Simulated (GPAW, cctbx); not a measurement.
# BC: deformation density and structure factors from DFT

Aim: compute the bonding part of the density of BC, find which reflections carry it, and see how it biases an ordinary refinement.

The start was made by putting kin elements into a known structure type; the compound need not exist, or be stable, in this form. All numbers below are calculated.

**1. Relax the structure**

The density hangs on the geometry, so cell and atoms are relaxed first, with the symmetry held. The cutoff is set higher than for the density because stress converges slowly with plane waves.

Settings: GPAW 26.7.0, PBE, 670 eV, 7×7×2 k-points (along the axes of the calculation cell), Fermi–Dirac width 0.05 eV, BFGS to 0.03 eV/Å.

```text
cell
1.0
     2.365000000    0.000000000    0.000000000
    -1.182500000    2.048150080    0.000000000
     0.000000000    0.000000000    7.798000000
C B
4 4
Direct
0.666666667 0.333333333 0.848500000
0.333333333 0.666666667 0.348500000
0.666666667 0.333333333 0.651500000
0.333333333 0.666666667 0.151500000
0.000000000 0.000000000 0.904200000
0.000000000 0.000000000 0.404200000
0.000000000 0.000000000 0.595800000
0.000000000 0.000000000 0.095800000
```

```console
$ OMP_NUM_THREADS=1 mpirun -n 4 gpaw python run.py > gpaw.log
```

```text
BFGS:    0      -50.256310        6.563715
BFGS:    1      -52.362498        5.844724
BFGS:    2      -54.337952        4.682601
BFGS:    3      -55.887538        3.712536
...
BFGS:   21      -60.465361        0.247279
BFGS:   22      -60.476787        0.056380
BFGS:   23      -60.477430        0.022816
cell  2.7269 2.7269 10.1055  90.00 90.00 120.00
volume 65.079 A^3, largest force 0.018 eV/A, largest stress 0.35 GPa
```

The cell moved far, while the k-mesh and basis were chosen for the start, so the final shape may be somewhat biased.

After 23 steps the volume has changed by +72.3 % and the energy by -10.221 eV; the largest stress left is 0.35 GPa. It took 2.1 min on 4 cores of Arm Neoverse V1 (shared host), peak memory 0.9 GiB.

Relaxed structure: P6_3/mmc (no. 194), a = 2.7269 Å, b = 2.7269 Å, c = 10.1055 Å, α = 90.00°, β = 90.00°, γ = 120.00°.

```csv
atom,mult.,x,y,z
C1,4,2/3,1/3,0.8434
B1,4,0,0,0.8553
```

**2. Density and charge transfer**

X-rays see the whole electron density, so the PAW density is rebuilt with its core regions. Subtracting spherical free atoms from the same code cancels the cores and leaves the deformation density Δρ, the part due to bonding.

Settings: PBE, 550 eV, 8×8×2 k-points (along the axes of the calculation cell), Fermi–Dirac width 0.05 eV; primitive cell of 8 atoms.

```console
$ OMP_NUM_THREADS=1 mpirun -n 4 gpaw python run.py > gpaw.log
```

```text
|iter:   1|       0s |  -64.440139 | +0.31 |       |
|iter:   2|       0s |  -63.793613 | -1.34 | -0.64 |
|iter:   3|       0s |  -60.540788 | -1.01 | -0.68 |
...
|iter:   8|       2s |  -60.429803c| -5.76 | -3.17 |
|iter:   9|       3s |  -60.429805c| -6.49 | -3.64 |
|iter:  10|       3s |  -60.429805c| -7.52c| -4.06c|
```

```text
grid (30, 30, 112)  electrons 44.000  moved by bonding 2.470 e
deformation density beyond 0.5 A of the nuclei: max 0.486, min -0.288 e/A^3
atom        x       y       z   Voronoi charge  moment
C 1    0.6667  0.3333  0.8434     -0.109       0.00
C 2    0.3333  0.6667  0.3434     -0.109       0.00
C 3    0.6667  0.3333  0.6566     -0.109       0.00
C 4    0.3333  0.6667  0.1566     -0.109       0.00
B 5    0.0000  0.0000  0.8553      0.109       0.00
B 6    0.0000  0.0000  0.3553      0.109       0.00
B 7    0.0000  0.0000  0.6447      0.109       0.00
B 8    0.0000  0.0000  0.1447      0.109       0.00
mean inner potential of superposed free atoms 16.131 V
total magnetic moment 0.000 muB
```

Deformation density in a plane through the shortest contact of the C atom at the origin, in 0.01 e/Å³ (clipped at ±99); x from -1.6 to 3.2 Å, y from 2.4 down to -2.4 Å:

```text
 -5  -5   2  17  27  10   5  16  13   0  -1   8   6   0  -4  -5
  5   1   6  30  40  22   4   0  -2  -2  11  26  21   5   1   0
 37  27   .   .  18   5  -3  -6  -6  -3   5  12  -1  -8  13  18
 40  30   .   .  17   3  -4  -6  -6  -3   5  12   .   .  19  24
  7   2   7  33  42  22   4  -1  -3  -1  17  38  32  10   5   5
 -6  -5   3  23  42   .  14  20  17  10   .  33  20   4  -3  -5
 -7  -7  -2   6   .   .   .  48  42   .   .   .   3  -4  -6  -7
 -6  -6   2  20  36   .  12  19  16   9   .  35  21   4  -3  -5
  2  -2   1  23  33  17   1  -2  -4  -1  19  45  40  13   7   7
 20   8   .   .   3  -1  -5  -7  -7  -4   5  20   .   .  37  39
 14   3 -12  -6   3   0  -5  -7  -7  -4   6  21   .   .  32  35
 -3  -6  -3  13  21  10  -2  -3  -4  -2  16  38  32   9   3   3
 -7  -7  -3   5   6  -9  -3  12   9  -4   2  16  11   0  -5  -6
```

Atoms in or within 0.15 Å of the plane: C (0.0, 0.0), C (2.4, -1.4), B (-0.8, 1.4), B (1.6, 0.0) Å. Dots mark points within about 0.45 Å of a nucleus; large values next to them are atomic features.

C gains most (-0.11 e) and B loses most (+0.11 e), as electronegativity suggests. Such charges fall far short of formal ones, since overlapping free atoms already put density on their neighbours. Along the shortest contact from the C atom at the map's origin, C–B at 1.58 Å, Δρ is +0.47 e/Å³ at the midpoint and highest, +0.48, 0.64 Å from C (points within 0.5 Å of a nucleus left out): a bond charge, the mark of covalency, pulled towards C. At the midpoints of other shortest contacts it is 0.00 (C–C, 1.89 Å) and -0.12 (B–B, 2.13 Å) e/Å³. Point values carry grid noise of about 0.01 e/Å³. The run needed 10 iterations, 8.8 s.

**3. Structure factors**

The Fourier components of Δρ, added to those of the free atoms, give the static X-ray structure factors; the Mott–Bethe relation turns them into the Fourier components V of the potential that fast electrons feel.

```text
static structure factors of the conventional cell: F in electrons, V (Mott-Bethe) in volts
   h  k  l      d  |F| table  |F| free   |F| DFT   change   |V| free  |V| DFT  change %
   0  0  2  5.0528    11.922    11.884    12.340    0.456     4.129    3.309    -19.9
   0  0  4  2.5264    19.633    19.668    21.913    2.245     6.633    5.624    -15.2
   1  0  0  2.3616     3.525     3.546     3.542   -0.004     1.750    1.751      0.1
   1  0  1  2.2996     9.596     9.615    10.262    0.647     2.865    2.624     -8.4
   1  0  2  2.1394     0.080     0.078     0.035   -0.043     0.109    0.073    -33.4
   1  0  3  1.9337     1.871     1.877     2.068    0.191     0.539    0.489     -9.3
   1  0  4  1.7252     3.521     3.531     3.755    0.224     1.185    1.138     -4.0
   0  0  6  1.6843    14.758    14.804    16.460    1.656     4.198    3.867     -7.9
   1  0  5  1.5355     7.855     7.882     8.399    0.517     2.069    1.983     -4.2
   1  0  6  1.3712     0.858     0.848     1.085    0.237     0.203    0.172    -15.5
   1  1  0  1.3635    15.364    15.406    14.638   -0.768     3.744    3.845      2.7
   1  1  2  1.3164     4.825     4.839     4.684   -0.154     1.140    1.159      1.7
   0  0  8  1.2632     3.569     3.569     4.379    0.810     0.786    0.695    -11.6
   1  0  7  1.2317     3.788     3.805     3.892    0.087     0.855    0.846     -1.1
```

The largest X-ray change is +2.25 e on 004, 11.4 % of |F|. For electrons V goes as (Z − F)/g², and among components above 0.1 V the largest relative change is this: |V| of 102 moves by -33.4 % (0.11 to 0.07 V) against -55.1 % in |F|. The last three rows still change by up to 0.81 e; the table stops while the angles are still low. The tabulated Hartree–Fock atoms differ from the free DFT atoms by up to 0.05 e, so the choice of reference atom matters too.

**4. How cheap can the run be?**

Cutoff and k-mesh: one is changed at a time, to find what the result needs.

| run | ΔF 004 (e) | ΔF 006 (e) | ΔF 110 (e) | q(C) (e) | moved (e) | time |
| --- | --- | --- | --- | --- | --- | --- |
| 550 eV 8×8×2 | +2.245 | +1.656 | -0.768 | -0.109 | 2.470 | 8.8 s |
| 250 eV 8×8×2 | +2.121 | +1.491 | -0.938 | -0.116 | 2.384 | 5.3 s |
| 350 eV 8×8×2 | +2.225 | +1.632 | -0.802 | -0.102 | 2.451 | 6.3 s |
| 750 eV 8×8×2 | +2.245 | +1.656 | -0.768 | -0.105 | 2.469 | 13 s |
| 550 eV 3×3×1 | +2.097 | +1.468 | -0.697 | -0.094 | 2.339 | 5.1 s |
| 550 eV 5×5×2 | +2.202 | +1.659 | -0.760 | -0.109 | 2.441 | 6.9 s |

Within 0.04 e of the base on all three: 350 eV 8×8×2 and 750 eV 8×8×2. The largest error, 0.188 e, comes with 550 eV 3×3×1. Times are from shared hosts.

**5. Refining ordinary atoms against data with bonding**

Routine crystallography fits spherical atoms. To see the bias, intensities are simulated from tabulated atoms plus the DFT change ΔF, so that bonding alone can misfit (3888 reflections of the full sphere, merged to the counts below, to 0.4 Å, 1 % proportional noise plus counting noise, assumed isotropic U as listed, Δρ smeared by the mean U) and refined with cctbx over different ranges.

```csv
range,data,R1,GooF,U C1 (true 0.0101),U B1 (true 0.0104),largest shift (Å),"Δρ max, min (e/Å³)"
all data,245,0.0321,6.19,0.0103,0.0107,0.0003,"0.43, -0.27"
"low resolution, d > 0.84",37,0.0604,15.68,0.0127,0.0129,0.0022,"0.36, -0.20"
"high order, d < 0.75",196,0.0109,1.36,0.0103,0.0106,0.0001,"0.07, -0.11"
"occupancies free, d > 0.7",56,0.0502,13.12,0.0110,0.0111,0.0007,"0.40, -0.25"
```

With all data GooF is 6.19, so the misfit of spherical atoms stands above the noise; the top residual peak lies 0.65 Å from C and 0.93 Å from B, between them. No U is off by more than 3 s.u. at low resolution. With C1 held at 1 and the scale free, the other occupancies refine to B1 0.992(0.024), within three s.u. of full.

**6. Answer**

Bonding moves 2.47 e in the primitive cell of BC and changes the structure factors of the conventional cell in the table above by at most 2.25 e (004, 11.4 %), and among reflections above 2 % of the strongest by up to 27.9 % (106). The shortest bond, C–B, has Δρ = +0.47 e/Å³ at its midpoint, a covalent bond charge. Within 0.04 e of the base on all three: 350 eV 8×8×2 and 750 eV 8×8×2. The largest error, 0.188 e, comes with 550 eV 3×3×1. With all data GooF is 6.19, so the misfit of spherical atoms stands above the noise. Limits: static density, frozen cores, no spin–orbit coupling.

[Outputs are excerpts: Python notices, other lines and further rows are left out; steps that failed or that the build refused (PBEsol, TPSS) are not shown.]

[Logs are printed without paths, hosts, clocks, repeated set-up lines and the standing remarks that a program may print on its own settings, such as how far it seeks lower states.]
